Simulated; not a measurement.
# Photoemission of amorphous ZrO2, part 3 of 6

How wide do site differences make the core lines of amorphous ZrO2?

DFT, r2SCAN, plane-wave PAW, default files, scalar-relativistic.

So far. Step 3 (Dynamics at 3500 K): Beyond half the shortest lattice vector, 3.7 Å, g(r) counts periodic images.

### 4. Dynamics at 1925 K

A short run with the thermostat set to 1925 K, starting from rest and too brief to equilibrate, lets it settle further; the cutoff and mesh are cut down, since only a plausible structure is wanted.

The input, input.yaml:

```yaml
crystal:
  lattice:
    - [7.327931251, 0.0, 0.0]
    - [0.0, 7.327931251, 0.0]
    - [0.0, 0.0, 7.327931251]
  atoms:
    - { symbol: Zr, position: [1.0021489261, 0.8027309746, 0.8769358286] }
    - { symbol: Zr, position: [0.5222649315, 1.0391531207, 0.4575489343] }
    - { symbol: Zr, position: [0.4802736837, 0.6271537928, 0.9583519855] }
    - { symbol: Zr, position: [0.2450033994, 0.3254740088, 0.7397659806] }
    - { symbol: Zr, position: [0.9102084571, 0.3464560889, 0.5497822681] }
    - { symbol: Zr, position: [-0.013664581, 0.8930951568, 0.3548358012] }
    - { symbol: Zr, position: [0.8512860276, 0.3897749941, 0.018134657] }
    - { symbol: Zr, position: [0.5954160888, 0.6368196566, 0.500376958] }
    - { symbol: Zr, position: [0.2303794577, 0.3983814553, 0.2349849699] }
    - { symbol: Zr, position: [0.4984693215, 0.0825556688, 0.0120317332] }
    - { symbol: O, position: [0.2531226203, 0.2104527864, 1.0250208386] }
    - { symbol: O, position: [-0.0105375489, 0.3257879195, 0.8223201084] }
    - { symbol: O, position: [0.8939196439, 0.5840710818, 0.7213327312] }
    - { symbol: O, position: [-0.1736713578, 0.1010078919, 0.4666777265] }
    - { symbol: O, position: [0.7684240589, 0.6722931521, 1.011031932] }
    - { symbol: O, position: [0.2714772629, 1.1553715673, 0.4073553349] }
    - { symbol: O, position: [0.1683269034, 0.438136592, 0.5326173992] }
    - { symbol: O, position: [0.6804955334, -0.1604301364, 0.3342115256] }
    - { symbol: O, position: [0.9319457029, 0.1430888138, 0.0665598962] }
    - { symbol: O, position: [1.0979036789, 0.7188437488, 0.2788569508] }
    - { symbol: O, position: [0.3970283727, 0.8078192794, 0.5306208008] }
    - { symbol: O, position: [0.2000327825, 0.5281818973, -0.0944714719] }
    - { symbol: O, position: [0.7945302462, -0.0454712126, 1.0420093167] }
    - { symbol: O, position: [0.5304398847, 0.4755875559, 0.6911943721] }
    - { symbol: O, position: [0.4747717252, 1.0732245759, 0.7402825589] }
    - { symbol: O, position: [0.5535285866, 0.341642339, -0.0668572857] }
    - { symbol: O, position: [0.3064371943, 0.8376424525, 1.0544122388] }
    - { symbol: O, position: [0.9089564757, 0.3912534162, 0.2874837423] }
    - { symbol: O, position: [1.0515839445, 0.8954007387, 0.6478239175] }
    - { symbol: O, position: [0.5055142429, 0.5178672399, 0.2164113108] }
kpoints:
  mp_grid: { grid: [1, 1, 1] }
scf:
  occupations: { method: fermi_dirac, width: 0.1 }
  n_extra_bands: 21
hamiltonian:
  xc: r2scan
  pseudopotentials: { kind: paw }
output:
  forces: true
basis:
  ecutwfc: 320
md:
  timestep: 1.5
  n_steps: 120
  ensemble: nvt_langevin
  temperature: 1925
  seed: 0
```

Launch:

```console
$ dft run input.yaml --threads 8 --pin off --max-ram 40960MiB --backend cuda --events-out ev --progress --plain --runs-dir out
```

Numbers of over 12 decimals in the logs are rounded to 6 here.

Log:

```text
[...]
Crystal: 30 atoms, lattice volume = 393.499 Å³
Basis set: ecut = 320 eV, 5137 PW (Γ), exchange–correlation on 180×180×180 points (64 copies of the dense FFT grid, shifted against one another)
Bands: 141, of which v1, the nominal top of the filled ones, is band 120 counted from 1 (119 counted from 0)
Symmetry: 1 space group operations
k-points: 1
[...]
SCF iter   1: F=—  HF=-53342.059981 eV  |F-HF|=—  |Δ(HF+E_count)|=         —  Δρ=2.07e-2  dr2=1.94e0  dr2_τ=2.07e0  ethr=1.77e-3  ⟨swp⟩=6.0  Hψ=489  notcnv=0
[...]
SCF iter   2: F=—  HF=-53343.116149 eV  |F-HF|=—  |Δ(HF+E_count)|=    1.06e0  Δρ=2.42e-2  dr2=3.04e0  dr2_τ=2.80e-1  ethr=8.08e-4  ⟨swp⟩=3.0  Hψ=318  notcnv=0
[...]
SCF iter  16: F=-53342.563840 eV  HF=-53342.563840 eV  |F-HF|=3.65e-9  |Δ(HF+E_count)|=   2.38e-9  Δρ=1.34e-6  dr2=7.64e-9  dr2_τ=7.50e-10  ethr=1.25e-11  ⟨swp⟩=4.0  Hψ=429  notcnv=0
SCF 1 converged in 16 iterations: F = -53342.563840 eV  dr2 = 7.64e-9
[...]
md step     0: t =     0.00 fs  T =     0.0 K  F+E_penalty+E_count = -53342.56384009 eV  E_kin = 0.000000 eV  (16 SCF iters)
[...]
SCF 2 converged in 9 iterations: F = -53342.815868 eV  dr2 = 1.96e-8
[...]
md step     2: t =     3.00 fs  T =   370.4 K  F+E_penalty+E_count = -53343.52652049 eV  E_kin = 1.436180 eV  (11 SCF iters)
[...]
SCF 5 converged in 12 iterations: F = -53345.644790 eV  dr2 = 1.42e-8
[...]
md step     5: t =     7.50 fs  T =  1155.2 K  F+E_penalty+E_count = -53346.66333720 eV  E_kin = 4.479772 eV  (9 SCF iters)
[... from here on, the SCF cycles and remarks between the steps are left out ...]
md step     8: t =    12.00 fs  T =  1711.9 K  F+E_penalty+E_count = -53348.97945377 eV  E_kin = 6.638544 eV  (9 SCF iters)
md step    11: t =    16.50 fs  T =  1965.0 K  F+E_penalty+E_count = -53350.09239922 eV  E_kin = 7.619729 eV  (8 SCF iters)
md step    14: t =    21.00 fs  T =  1987.1 K  F+E_penalty+E_count = -53350.36286466 eV  E_kin = 7.705650 eV  (9 SCF iters)
md step    17: t =    25.50 fs  T =  2162.5 K  F+E_penalty+E_count = -53350.67587532 eV  E_kin = 8.385617 eV  (10 SCF iters)
md step    20: t =    30.00 fs  T =  2076.7 K  F+E_penalty+E_count = -53350.99893460 eV  E_kin = 8.052849 eV  (14 SCF iters)
md step    23: t =    34.50 fs  T =  2196.3 K  F+E_penalty+E_count = -53351.52410094 eV  E_kin = 8.516789 eV  (10 SCF iters)
md step    26: t =    39.00 fs  T =  2061.6 K  F+E_penalty+E_count = -53351.35244861 eV  E_kin = 7.994496 eV  (12 SCF iters)
md step    27: t =    40.50 fs  T =  2024.9 K  F+E_penalty+E_count = -53351.24785053 eV  E_kin = 7.852104 eV  (11 SCF iters)
md step    28: t =    42.00 fs  T =  2002.7 K  F+E_penalty+E_count = -53351.24079173 eV  E_kin = 7.766257 eV  (11 SCF iters)
md step    29: t =    43.50 fs  T =  2094.3 K  F+E_penalty+E_count = -53351.40037225 eV  E_kin = 8.121236 eV  (9 SCF iters)
md step    30: t =    45.00 fs  T =  1993.9 K  F+E_penalty+E_count = -53351.75640748 eV  E_kin = 7.731972 eV  (14 SCF iters)
md step    31: t =    46.50 fs  T =  2118.8 K  F+E_penalty+E_count = -53352.27079620 eV  E_kin = 8.216230 eV  (10 SCF iters)
md step    32: t =    48.00 fs  T =  2311.4 K  F+E_penalty+E_count = -53352.93467555 eV  E_kin = 8.963207 eV  (8 SCF iters)
md step    33: t =    49.50 fs  T =  2443.4 K  F+E_penalty+E_count = -53353.64073830 eV  E_kin = 9.474911 eV  (9 SCF iters)
md step    34: t =    51.00 fs  T =  2618.9 K  F+E_penalty+E_count = -53354.23232998 eV  E_kin = 10.155477 eV  (8 SCF iters)
md step    35: t =    52.50 fs  T =  2640.2 K  F+E_penalty+E_count = -53354.57793614 eV  E_kin = 10.238076 eV  (7 SCF iters)
md step    36: t =    54.00 fs  T =  2641.9 K  F+E_penalty+E_count = -53354.65372354 eV  E_kin = 10.244901 eV  (7 SCF iters)
md step    37: t =    55.50 fs  T =  2552.9 K  F+E_penalty+E_count = -53354.52154731 eV  E_kin = 9.899463 eV  (7 SCF iters)
md step    38: t =    57.00 fs  T =  2554.9 K  F+E_penalty+E_count = -53354.21618963 eV  E_kin = 9.907554 eV  (7 SCF iters)
md step    39: t =    58.50 fs  T =  2508.5 K  F+E_penalty+E_count = -53353.77722466 eV  E_kin = 9.727592 eV  (7 SCF iters)
md step    40: t =    60.00 fs  T =  2434.3 K  F+E_penalty+E_count = -53353.26374717 eV  E_kin = 9.439683 eV  (10 SCF iters)
md step    41: t =    61.50 fs  T =  2421.5 K  F+E_penalty+E_count = -53352.72933593 eV  E_kin = 9.390164 eV  (7 SCF iters)
md step    42: t =    63.00 fs  T =  2395.2 K  F+E_penalty+E_count = -53352.30070934 eV  E_kin = 9.288236 eV  (7 SCF iters)
md step    43: t =    64.50 fs  T =  2457.3 K  F+E_penalty+E_count = -53352.08437395 eV  E_kin = 9.528844 eV  (7 SCF iters)
md step    44: t =    66.00 fs  T =  2372.0 K  F+E_penalty+E_count = -53352.07947995 eV  E_kin = 9.198011 eV  (7 SCF iters)
md step    45: t =    67.50 fs  T =  2389.2 K  F+E_penalty+E_count = -53352.24192575 eV  E_kin = 9.264964 eV  (7 SCF iters)
[...]
SCF iter   1: F=—  HF=-53352.496877 eV  |F-HF|=—  |Δ(HF+E_count)|=         —  Δρ=7.39e-4  dr2=8.23e-4  dr2_τ=1.39e-2  ethr=3.83e-6  ⟨swp⟩=4.0  Hψ=386  notcnv=0  defer=5
[...]
SCF iter   7: F=-53352.498463 eV  HF=-53352.498463 eV  |F-HF|=9.60e-10  |Δ(HF+E_count)|=   3.16e-8  Δρ=2.33e-6  dr2=1.67e-8  dr2_τ=1.76e-9  ethr=1.25e-11  ⟨swp⟩=3.0  Hψ=480  notcnv=0
SCF 47 converged in 7 iterations: F = -53352.498463 eV  dr2 = 1.67e-8
md step    46: t =    69.00 fs  T =  2370.1 K  F+E_penalty+E_count = -53352.49846279 eV  E_kin = 9.190623 eV  (7 SCF iters)
[...]
SCF iter   1: F=—  HF=-53352.769416 eV  |F-HF|=—  |Δ(HF+E_count)|=         —  Δρ=7.45e-4  dr2=8.29e-4  dr2_τ=1.55e-2  ethr=3.43e-6  ⟨swp⟩=5.0  Hψ=416  notcnv=0  defer=2
[...]
SCF iter   2: F=—  HF=-53352.770390 eV  |F-HF|=—  |Δ(HF+E_count)|=   9.74e-4  Δρ=3.25e-4  dr2=1.54e-4  dr2_τ=4.03e-5  ethr=3.45e-7  ⟨swp⟩=2.0  Hψ=270  notcnv=0  defer=2
[...]
SCF iter   6: F=—  HF=-53352.770965 eV  |F-HF|=—  |Δ(HF+E_c
```

Wall time 25 s (1 × NVIDIA GB200 with 8 threads of Arm Neoverse V2, shared host); peak memory 1.1 GiB.

Rows from the run:

| time (fs) | T (K) | potential (meV/atom) |
| --- | --- | --- |
| 0.0 | 0 | 0.0 |
| 12.0 | 1712 | -213.9 |
| 24.0 | 2080 | -266.5 |
| 36.0 | 2078 | -300.4 |
| 48.0 | 2311 | -345.7 |
| 60.0 | 2434 | -356.7 |
| 72.0 | 2489 | -347.0 |
| 84.0 | 2561 | -368.9 |
| 96.0 | 2321 | -342.7 |
| 108.0 | 2252 | -356.1 |
| 120.0 | 2084 | -335.2 |
| 132.0 | 1821 | -335.6 |
| 144.0 | 2610 | -389.1 |
| 156.0 | 2296 | -355.4 |
| 168.0 | 2829 | -434.4 |
| 180.0 | 2221 | -372.4 |

Mean square displacement at the end: Zr 0.27 Å², O 0.76 Å².

Positions (Å) and forces (eV/Å) at 180.0 fs:

```xyz
30
Lattice="7.328 0.000 0.000 0.000 7.328 0.000 0.000 0.000 7.328" Properties=species:S:1:pos:R:3:forces:R:3 pbc="T T T"
Zr    7.174    6.212    5.747   -0.862    1.824    1.304
Zr    3.986    7.656    3.768    0.288   -0.429    1.432
Zr    4.256    4.317    6.742   -0.179    1.155    0.913
Zr    2.148    2.697    5.031   -4.153   -2.333    2.962
Zr    6.494    2.917    4.074    0.850   -0.979   -2.533
Zr    0.206    6.926    2.184    0.302   -3.288   -2.893
Zr    6.926    2.565   -0.094   -0.344    0.199    3.643
Zr    4.533    4.822    2.997   -5.000    2.113   -3.389
Zr    1.953    3.214    1.871   -0.482    2.301   -2.070
Zr    4.141    0.403   -0.191    0.519    2.965   -1.261
O     1.727    2.221    7.522   -1.141    0.207   -1.832
O    -0.307    1.664    5.483    2.072    2.599   -0.378
O     5.768    4.827    4.371    3.212    0.066    3.573
O    -1.933    1.678    3.169   -1.272   -1.525    1.072
O     6.058    4.681    7.061   -1.283   -0.414    0.156
O     2.820    8.823    2.873   -2.274    0.668   -1.157
O     1.163    3.540    3.574   -1.756   -0.736    3.404
O     5.419   -0.839    2.252   -0.424   -0.607    1.881
O     6.725    0.321    0.442    1.021    0.801   -0.429
O     8.684    5.185    1.514   -2.389    1.735    0.817
O     2.820    5.720    3.729    4.479    0.585   -0.575
O     0.810    4.670   -1.258    2.734   -3.399   -1.233
O     5.392    0.123    5.727   -2.832   -2.522   -2.280
O     3.818    3.157    4.637    4.123    2.682    0.447
O     2.543    8.094    5.398    2.328   -0.509    0.652
O     4.663    2.402   -0.207    1.162    0.625   -0.363
O     3.539    6.148    7.740   -0.424   -2.831   -0.879
O     6.838    2.918    1.969    1.770    0.207   -1.943
O     7.664    7.022    4.055    0.012   -0.198    0.225
O     3.761    3.936    1.371   -0.058   -0.963    0.736
```

From the last frames. The pair distribution g(r) by r; read off at these points:

| r (Å) | O–O | O–Zr | Zr–Zr |
| --- | --- | --- | --- |
| 0.03 | 0 | 0 | 0 |
| 0.22 | 0 | 0 | 0 |
| 0.35 | 0 | 0 | 0 |
| 0.55 | 0 | 0 | 0 |
| 0.74 | 0 | 0 | 0 |
| 0.93 | 0 | 0 | 0 |
| 1.06 | 0 | 0 | 0 |
| 1.25 | 0 | 0 | 0 |
| 1.44 | 0 | 0 | 0 |
| 1.64 | 0 | 0 | 0 |
| 1.76 | 0 | 0.491 | 0 |
| 1.96 | 0 | 3.83 | 0 |
| 2.15 | 0 | 2.71 | 0 |
| 2.28 | 0.766 | 1.83 | 0 |
| 2.47 | 0.851 | 0.601 | 0 |
| 2.60 | 2.22 | 0.634 | 0 |
| 2.66 | 2.20 | 0.517 | 0 |
| 2.85 | 1.80 | 0.262 | 0.750 |
| 2.98 | 2.16 | 0.618 | 0.549 |
| 3.11 | 1.48 | 0.347 | 0.757 |
| 3.17 | 1.21 | 0.333 | 3.03 |
| 3.37 | 0.646 | 1.08 | 1.29 |
| 3.49 | 1.02 | 0.975 | 0.800 |
| 3.56 | 1.08 | 0.578 | 3.47 |
| 3.69 | 1.15 | 1.12 | 1.53 |
| 3.88 | 1.05 | 1.18 | 1.87 |
| 4.07 | 0.810 | 1.16 | 1.10 |
| 4.20 | 0.675 | 0.969 | 0.554 |
| 4.39 | 0.728 | 1.01 | 0.633 |
| 4.58 | 0.610 | 1.44 | 0.987 |
| 4.78 | 0.803 | 1.07 | 0.428 |
| 4.91 | 0.939 | 0.875 | 0.457 |
| 5.10 | 1.36 | 0.811 | 1.17 |

Beyond half the shortest lattice vector, 3.7 Å, g(r) counts periodic images.

This step gave:

```yaml
free_energy: -53353.7360 eV
fermi_energy: 10.72 eV
gap_by_band_count: 2.462 eV
```

(Part 3 of 6 ends here.)

[Logs are printed without paths, hosts, clocks, repeated set-up lines and the standing remarks that a program may print on its own settings, such as how far it seeks lower states.]

[Hosts, paths, dates, database ids (printed as entryN), source tags and the programs' standing remarks are cut or masked in the printed files.]

[Maps of the electrostatic potential energy from the program leave out the sawtooth potential of an applied field or a dipole correction, so their vacuum need not be flat; work functions include it.]
